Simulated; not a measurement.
# Phonons of Li2Nb in the C11b ordering

The plan: relax Li2Nb in the C11b ordering, check its phonons, and, if the lattice is stable, compute its Eliashberg function and ρ(T).

Calculated with an electronic-structure code; DFT PBE, scalar-relativistic, plane waves, PAW.

This is a report of a sequence of runs, with most program output left out.

The structure was built from a prototype and need not be the compound's stable phase.

### 1. Set-up

It takes space group I4/mmm (No. 139, tetragonal). The conventional cell has a = 3.429 Å, b = 3.429 Å, c = 10.287 Å, α = 90.00°, β = 90.00°, γ = 90.00°. Nearest to Nb lie 8 Li at 2.97 Å. Li has 4 Li at 2.97 Å and 4 Nb at 2.97 Å nearest. Farther neighbours are not listed.

Structure file:

```cif
data_structure
_symmetry_space_group_name_H-M 'P 1'
_symmetry_Int_Tables_number 1
_cell_length_a 3.4290
_cell_length_b 3.4290
_cell_length_c 5.6863
_cell_angle_alpha 72.452
_cell_angle_beta 72.452
_cell_angle_gamma 90.000
_cell_volume 60.48
loop_
_atom_site_label
_atom_site_type_symbol
_atom_site_fract_x
_atom_site_fract_y
_atom_site_fract_z
_atom_site_occupancy
Nb1 Nb 0.00000 0.00000 0.00000 1
Li2 Li 0.66667 0.66667 0.66667 1
Li3 Li 0.33333 0.33333 0.33333 1
```

### 2. Relaxation

The structure is brought to rest under this functional.

input.yaml reads:

```yaml
crystal:
  lattice:
    - [3.42899, 0.0, 0.0]
    - [0.0, 3.42899, 0.0]
    - [1.7145, 1.7145, 5.14349]
  atoms:
    - { symbol: Nb, position: [0.0, 0.0, 0.0] }
    - { symbol: Li, position: [0.66666667, 0.66666667, 0.66666667] }
    - { symbol: Li, position: [0.33333333, 0.33333333, 0.33333333] }
kpoints:
  mp_grid: { grid: [10, 10, 10] }
hamiltonian:
  xc: pbe
scf:
  occupations: { method: gaussian, width: 0.1 }
output:
  forces: true
  stress: true
  eigenvalues: true
relax:
  adjacent_minimum: "off"
  f_tol: 0.005
  max_steps: 80
  cell: { stress_tol: 0.05 }
```

Started as:

```console
> dft run input.yaml --threads 4 --pin off --max-ram 8192MiB --backend cpu --events-out ev --progress --plain --runs-dir out
```

It took 23 s on 4 threads of Intel Xeon Platinum 8375C at 2.90GHz (Ice Lake), shared host; peak memory 0.5 GiB; 82 s of CPU time.

Step by step (22 of 23):

| step | energy less that of the first step (eV) | largest force component (eV/Å) | pressure (GPa) | volume (Å³) |
| --- | --- | --- | --- | --- |
| 1 | 0.0000 | 0.2003 | -7.86 | 60.48 |
| 2 | -0.3748 | 0.2732 | -5.43 | 54.25 |
| 3 | -0.6834 | 0.1804 | -2.84 | 49.60 |
| 4 | -0.9605 | 0.0273 | -0.09 | 46.37 |
| 5 | -1.1098 | 0.1555 | 1.90 | 45.24 |
| 6 | -1.2167 | 0.0106 | 2.67 | 45.70 |
| 7 | -1.2874 | 0.1231 | 1.29 | 47.11 |
| 8 | -1.3345 | 0.0819 | 1.42 | 48.15 |
| 9 | -1.3517 | 0.0161 | -0.42 | 50.04 |
| 10 | -1.3526 | 0.0007 | 0.11 | 49.58 |
| 11 | -1.3526 | 0.0002 | 0.00 | 49.68 |
| 13 | -1.3897 | 0.0126 | 0.38 | 50.53 |
| 14 | -1.4012 | 0.0205 | 0.18 | 51.54 |
| 15 | -1.4107 | 0.0065 | 0.20 | 52.34 |
| 16 | -1.4094 | 0.0902 | 0.69 | 53.10 |
| 17 | -1.4137 | 0.0020 | 0.15 | 52.82 |
| 18 | -1.4137 | 0.0136 | -0.29 | 53.51 |
| 19 | -1.4141 | 0.0001 | 0.00 | 53.20 |
| 20 | -1.4141 | 0.0004 | -0.02 | 53.17 |
| 21* | -1.4148 | 0.0005 | 0.01 | 53.17 |
| 22 | -1.4148 | 0.0000 | 0.01 | 53.22 |
| 23* | -1.4148 | 0.0001 | 0.01 | 53.22 |

Relaxation steps marked * repeat the geometry before them on a plane-wave basis chosen anew for their cell, so energy and pressure can jump there. Other such steps can lie between the rows shown. Relaxation step 16 was tried and not accepted.

Forces are held to the 16 operations that the run works with; a distortion that breaks them can't arise in this run.

```
     cell as run  before  after   change
           a (Å)   3.429  2.653  -22.6 %
           b (Å)   3.429  2.653  -22.6 %
           c (Å)   5.686  7.792  +37.0 %
           α (°)   72.45  80.20  +10.7 %
           β (°)   72.45  80.20  +10.7 %
volume (Å³/atom)   20.16  17.74  -12.0 %
```

The atoms that moved most (Å, as changes of fractional coordinates times the final cell):

```csv
atom,dx,dy,dz,length
Li2,0.000,0.000,0.051,0.051
Li3,0.000,0.000,-0.051,0.051
```

Final coordinates:

```cif
data_structure
_symmetry_space_group_name_H-M 'P 1'
_symmetry_Int_Tables_number 1
_cell_length_a 2.6527
_cell_length_b 2.6527
_cell_length_c 7.7921
_cell_angle_alpha 80.199
_cell_angle_beta 80.199
_cell_angle_gamma 90.000
_cell_volume 53.22
loop_
_atom_site_label
_atom_site_type_symbol
_atom_site_fract_x
_atom_site_fract_y
_atom_site_fract_z
_atom_site_occupancy
Nb1 Nb 0.00000 0.00000 0.00000 1
Li2 Li 0.66328 0.66328 0.67344 1
Li3 Li 0.33672 0.33672 0.32656 1
```

This step gave:

```yaml
pressure: 0.007691 GPa
volume_per_atom: 17.74 Å³
metallic_on_mesh: yes
gap_on_the_k_mesh: 0 eV
```

The largest force is now 5.9e-5 eV/Å and the largest stress component 0.014 GPa.

### 3. Relaxing cell and atoms

The relaxation is repeated from the new cell as a check.

input.yaml, the sections that differ from step 2:

```yaml
crystal:
  lattice:
    - [2.652705157, 0.0, -1.2894e-06]
    - [0.0, 2.652705157, -1.2894e-06]
    - [1.3263562545, 1.3263562545, 7.5629131409]
  atoms:
    - { symbol: Nb, position: [0.0, 0.0, 0.0] }
    - { symbol: Li, position: [0.6632811568, 0.6632811568, 0.6734376863] }
    - { symbol: Li, position: [0.3367188432, 0.3367188432, 0.3265623137] }
kpoints:
  mp_grid: { grid: [12, 12, 12] }
# hamiltonian, scf, output, relax: as in step 2
```

Elapsed: 6.8 s, on 4 threads; peak memory 0.51 GiB.

Step by step:

```csv
step,energy less that of the first step (eV),largest force component (eV/Å),pressure (GPa),volume (Å³)
1,0.0000,0.0111,0.17,53.22
2,-0.0004,0.0374,0.08,53.32
3,-0.0010,0.0010,-0.06,53.26
4,-0.0010,0.0006,-0.01,53.19
5,-0.0010,0.0006,-0.01,53.19
```

The log counts 1 steps on a newly chosen plane-wave basis, not all of them marked here; energy and pressure can jump at such steps.

```csv
"conventional cell, symmetrised",before,after,change
a (Å),2.653,2.663,+0.4 %
b (Å),2.653,2.663,+0.4 %
c (Å),15.126,15.001,-0.8 %
volume (Å³/atom),17.74,17.73,-0.0 %
```

Final coordinates:

```
Nb Li
1.0
     2.66311    0.00000    0.00000
     0.00000    2.66311    0.00000
     1.33156    1.33156    7.50033
Nb Li
1 2
Direct
  0.00000 0.00000 0.00000
  0.66328 0.66328 0.67344
  0.33672 0.33672 0.32656
```

Numbers from this step:

| Quantity | Value |
| --- | --- |
| pressure | -0.01156 GPa |
| volume per atom | 17.73 Å³ |

The largest force is now 5.7e-4 eV/Å and the largest stress component 0.024 GPa.

### 4. Relaxing tightly for phonons

Residual forces and stress shift phonon frequencies, so the cell is relaxed again, with tight thresholds and the mesh and smearing of this input.

input.yaml reads:

```yaml
crystal:
  lattice:
    - [2.663107425, 0.0, -1.2944e-06]
    - [0.0, 2.663107425, -1.2944e-06]
    - [1.3315573581, 1.3315573581, 7.5003340322]
  atoms:
    - { symbol: Nb, position: [0.0, 0.0, 0.0] }
    - { symbol: Li, position: [0.6632803941, 0.6632803941, 0.6734392118] }
    - { symbol: Li, position: [0.3367196059, 0.3367196059, 0.3265607882] }
kpoints:
  mp_grid: { grid: [12, 12, 12] }
hamiltonian:
  xc: pbe
scf:
  occupations: { method: methfessel_paxton, width: 0.2 }
output:
  forces: true
  stress: true
  eigenvalues: true
relax:
  adjacent_minimum: "off"
  f_tol: 0.001
  max_steps: 60
  cell: { stress_tol: 0.01 }
```

Wall time 5.6 s (4 threads); peak memory 0.51 GiB; 20 s of CPU time.

Little changed from the start: no atom moved by 0.005 Å and no cell edge by 0.1 %.

Numbers from this step:

```yaml
pressure: 0.001386 GPa
```

The largest force is now 2.3e-5 eV/Å and the largest stress component 0.0042 GPa, small enough for phonons.

### 5. Phonons: q 2×2×2, k 6×6×6

Couplings are defined for a stable lattice alone, so phonons come first.

input.yaml reads:

```yaml
crystal:
  lattice:
    - [2.6627767542, 0.0, -1.2943e-06]
    - [0.0, 2.6627767542, -1.2943e-06]
    - [1.3313920229, 1.3313920229, 7.5008170077]
  atoms:
    - { symbol: Nb, position: [0.0, 0.0, 0.0] }
    - { symbol: Li, position: [0.6633039286, 0.6633039286, 0.6733921428] }
    - { symbol: Li, position: [0.3366960714, 0.3366960714, 0.3266078572] }
kpoints:
  mp_grid: { grid: [6, 6, 6] }
hamiltonian:
  xc: pbe
scf:
  occupations: { method: methfessel_paxton, width: 0.2 }
output:
  eigenvalues: true
phonons:
  method: dfpt
  qmesh: [2, 2, 2]
  temperatures: { t_max: 1000, t_step: 50 }
  qpath:
    path:
      - [[0.0, 0.0, 0.0], [0.5, 0.5, 0.5], [0.5, 0.5, 0.75], [0.5, 0.0, 0.5], [0.0, 0.0, 0.0], [0.0, 0.0, 0.5], [0.48424704, 0.0, 0.74212352]]
      - [[0.51575296, 0.0, 0.25787648], [0.0, 0.0, 0.0]]
      - [[0.5, 0.5, 0.5], [0.51575296, 0.48424704, 0.5]]
      - [[0.48424704, 0.48424704, 0.98424704], [0.0, 0.0, 0.5]]
    npoints: 10
```

It took 34 s on 4 threads; peak memory 0.6 GiB; 2.1 min of CPU time.

This step gave:

```yaml
share_of_imaginary_modes_in_the_plain_interpolation_between_solved_wavevectors: 0.1542
highest_frequency_solved_or_plainly_interpolated: 419.4 cm⁻¹
```

Solved on the 2×2×2 mesh alone; all other wavevectors are interpolated. The phonon branches at the labelled points (cm⁻¹):

```
     point  branch 1  branch 2  branch 3  branch 4  branch 5  branch 6  branch 7  branch 8  branch 9
         Γ         0         0         0       170       170       182       182       272       325
   halfway      -156       121       134       258       284       286       302       310       311
         X       -88       165       179       251       257       395       396       417       419
   halfway       -88       167       177       252       256       395       396       418       419
         P       -88       172       172       253       255       395       395       418       418
   halfway      -167        99       190       264       270       293       296       400       400
         N      -220       -99        84       102       207       274       285       392       392
   halfway      -150       -72       131       150       151       260       290       312       316
         Γ         0         0         0       170       170       182       182       272       325
   halfway        20        20        33       162       162       188       188       263       322
         M        29        29        49       156       156       192       192       252       320
   halfway      -154       -68       130       147       155       252       289       306       314
         S      -220       -99        86       101       207       272       287       391       392
jump to S0      -220       -99        86       101       207       272       287       391       392
   halfway      -152       -74       130       149       154       263       292       317       318
         Γ         0         0         0       170       170       182       182       272       325
 jump to X       -88       165       179       251       257       395       396       417       419
   halfway       -88       165       179       251       257       395       396       417       419
         R       -89       165       179       251       257       394       395       417       419
 jump to G       -89       165       179       251       257       394       395       417       419
   halfway      -166       121       127       249       279       291       295       303       308
         M        29        29        49       156       156       192       192       252       320
```

Lowest modes at the softest wavevector of the mesh. The modes at q = (0.500, 0.000, 0.500) (shares of kinetic energy by element, %) (negative means imaginary):

```
mode  frequency (cm⁻¹)  Nb %  Li %
   1            -219.9    98     2
   2             -99.3   100     0
   3              84.3     0   100
   4             102.2     0   100
   5             207.0   100     0
   6             274.0     0   100
```

Displacements in mode 1 (-219.9 cm⁻¹), the largest set to 1, in the home cell:
```
Nb1 -0.02  0.00  1.00
Li2  0.31  0.00  0.12
Li3  0.31  0.00  0.12
```

Displacements in mode 4 (102.2 cm⁻¹), the largest set to 1, in the home cell:
```
Nb1  0.00  0.01  0.00
Li2  0.00 -1.00  0.00
Li3  0.00 -1.00  0.00
```

Among the solved wavevectors the lowest mode, translations apart, is -220 cm⁻¹, imaginary.

### 6. Phonons by linear response: q 3×3×3, k 9×9×9

An imaginary mode on so few k-points may come from the sampling, so the phonons are repeated with another q and k mesh.

input.yaml, as its differences from that of step 5:

```diff
@@ -10,3 +10,3 @@
 kpoints:
-  mp_grid: { grid: [6, 6, 6] }
+  mp_grid: { grid: [9, 9, 9] }
 hamiltonian:
@@ -19,3 +19,3 @@
   method: dfpt
-  qmesh: [2, 2, 2]
+  qmesh: [3, 3, 3]
   temperatures: { t_max: 1000, t_step: 50 }
```

Wall time 5.4 min (4 threads); peak memory 1.5 GiB.

Numbers from this step:

| Item | Value |
| --- | --- |
| share of imaginary modes in the plain interpolation between solved wavevectors | 0.1438 |
| highest frequency, solved or plainly interpolated | 407.6 cm⁻¹ |

Solved on the 3×3×3 mesh alone; all other wavevectors are interpolated. Phonon branches along the path, in cm⁻¹:

```
     point  branch 1  branch 2  branch 3  branch 4  branch 5  branch 6  branch 7  branch 8  branch 9
         Γ         0         0         0       168       168       176       176       271       320
   halfway       -83        79       130       255       257       284       305       306       337
         X        63        64        71       252       270       393       400       402       408
   halfway        63        64        70       252       271       394       398       403       407
         P        64        64        68       251       272       396       396       405       405
   halfway       -45        44       109       267       270       292       294       394       401
         N       -90       -29        87        99       140       278       282       390       399
   halfway       -73        54       106       134       147       258       286       313       317
         Γ         0         0         0       168       168       176       176       271       320
   halfway        19        19        35       159       159       184       184       264       323
         M        28        28        51       153       153       188       188       256       326
   halfway       -68       -62       108       128       155       259       282       317       318
         S       -90       -36        88        99       140       279       282       389       400
jump to S0       -90       -36        88        99       140       279       282       389       400
   halfway       -75        67       106       134       143       258       289       313       320
         Γ         0         0         0       168       168       176       176       271       320
 jump to X        63        64        71       252       270       393       400       402       408
   halfway        63        64        71       252       270       393       399       402       408
         R        63        64        71       252       270       392       399       401       407
 jump to G        63        64        71       252       270       392       399       401       407
   halfway       -87       -82       128       248       248       283       295       310       333
         M        28        28        51       153       153       188       188       256       326
```

Lowest modes at the softest wavevector of the mesh. Modes at q = (-0.333, 0.000, 0.000), with each element's share of the kinetic energy (negative means imaginary):

| mode | frequency (cm⁻¹) | Nb % | Li % |
| --- | --- | --- | --- |
| 1 | -85.2 | 90 | 10 |
| 2 | 44.3 | 98 | 2 |
| 3 | 113.7 | 7 | 93 |
| 4 | 123.8 | 99 | 1 |
| 5 | 126.6 | 3 | 97 |
| 6 | 260.7 | 1 | 99 |

Displacements in mode 1 (-85.2 cm⁻¹), the largest set to 1, in the home cell (x, y, z of the real part, then of the imaginary part):
```
Nb1  0.00  0.77  0.00  0.00  0.63  0.00
Li2  0.00  0.79  0.00  0.00 -0.35  0.00
Li3  0.00  0.82  0.00  0.00 -0.26  0.00
```

Displacements in mode 6 (260.7 cm⁻¹), the largest set to 1, in the home cell (x, y, z of the real part, then of the imaginary part):
```
Nb1 -0.01  0.00 -0.02 -0.01  0.00 -0.03
Li2  0.01  0.00  0.87  0.11  0.00 -0.50
Li3  0.01  0.00  0.87 -0.11  0.00  0.50
```

The modes has structure finer than the step of the table below, so its rows give means over 20 cm⁻¹, whole bins alone (the curve runs from -100 to 429 cm⁻¹). Peaks (cm⁻¹: height): Li 189.6: 0.0211, 259.5: 0.0646, 316.1: 0.0413, 342.7: 0.0222, 396.0: 0.0383; Nb -80.1: 0.0357, 66.4: 0.0166, 126.4: 0.0330.

Phonopy on the run's constants, 21x21x7 mesh, Gaussian sigma 3.8 cm⁻¹. Table of modes by wavenumber; means over each step; values in 1/cm⁻¹/cell:

```
wavenumber (cm⁻¹)       Li       Nb
              -80   7.7e-4   0.0271
              -60   7.8e-4   0.0164
              -40   4.8e-4  0.00999
              -20   2.7e-4  0.00646
                0   8.2e-5  0.00139
               20   2.8e-4  0.00653
               40   4.6e-4   0.0109
               60   4.0e-4   0.0149
               80   5.5e-4  0.00908
              100  0.00352  0.00951
              120  0.00656   0.0232
              140  0.00816  0.00874
              160   0.0129   7.4e-4
              180   0.0125   5.5e-4
              200   0.0111   3.2e-4
              220   0.0107   2.4e-4
              240   0.0148   1.3e-4
              260   0.0488   7.9e-4
              280   0.0354   3.7e-4
              300   0.0225   2.5e-4
              320   0.0271   2.3e-4
              340   0.0145   4.6e-5
              360   0.0154   4.1e-5
              380   0.0249   6.2e-5
              400   0.0267   3.8e-5
```

No LO-TO term; unit eigenvectors of the mass-weighted matrix. Modes at Γ, with each element's share of the kinetic energy:

```csv
mode,frequency (cm⁻¹),symmetry,Nb %,Li %
1,0.0,unnamed,87,13
2,0.0,unnamed,87,13
3,0.0,unnamed,87,13
4,167.5,Eu,13,87
5,167.5,Eu,13,87
6,176.2,Eg,0,100
7,176.2,Eg,0,100
8,270.9,A2u,13,87
9,320.3,A1g,0,100
```

Displacements in mode 5 (167.5 cm⁻¹), the largest set to 1:
```
Nb1  0.13 -0.15  0.00
Li2 -0.89  1.00  0.00
Li3 -0.89  1.00  0.00
```

Displacements in mode 9 (320.3 cm⁻¹), the largest set to 1:
```
Nb1  0.00  0.00  0.00
Li2  0.00  0.00 -1.00
Li3  0.00  0.00  1.00
```

Among the solved wavevectors the lowest mode, translations apart, is -85.2 cm⁻¹, imaginary.

### 7. What came out

| Property | Result |
| --- | --- |
| phonon run of the rows without a label of their own | PBE, q 3×3×3, k 9×9×9 |
| softest mode on the q mesh | -85.2 cm⁻¹ at q = (-0.333, 0, 0) |
| highest frequency, solved or plainly interpolated | 408 cm⁻¹ |

What this shows: The lattice is dynamically unstable at this level: a mode at q = (-0.333, 0, 0) is imaginary, 85.2i cm⁻¹, so no harmonic coupling constant or resistivity is defined for this structure. These meshes are coarse, and single modes of a metal can move by tens of cm⁻¹ with the k mesh. The coarser mesh found an imaginary mode at another wavevector, which this mesh lacks. The structure was built by hand as an ordered model, and its stability against other phases was not tested.

[Logs are printed without paths, hosts, clocks, repeated set-up lines and the standing remarks that a program may print on its own settings, such as how far it seeks lower states.]

[Hosts, paths, dates, database ids (printed as entryN), source tags and the programs' standing remarks are cut or masked in the printed files.]
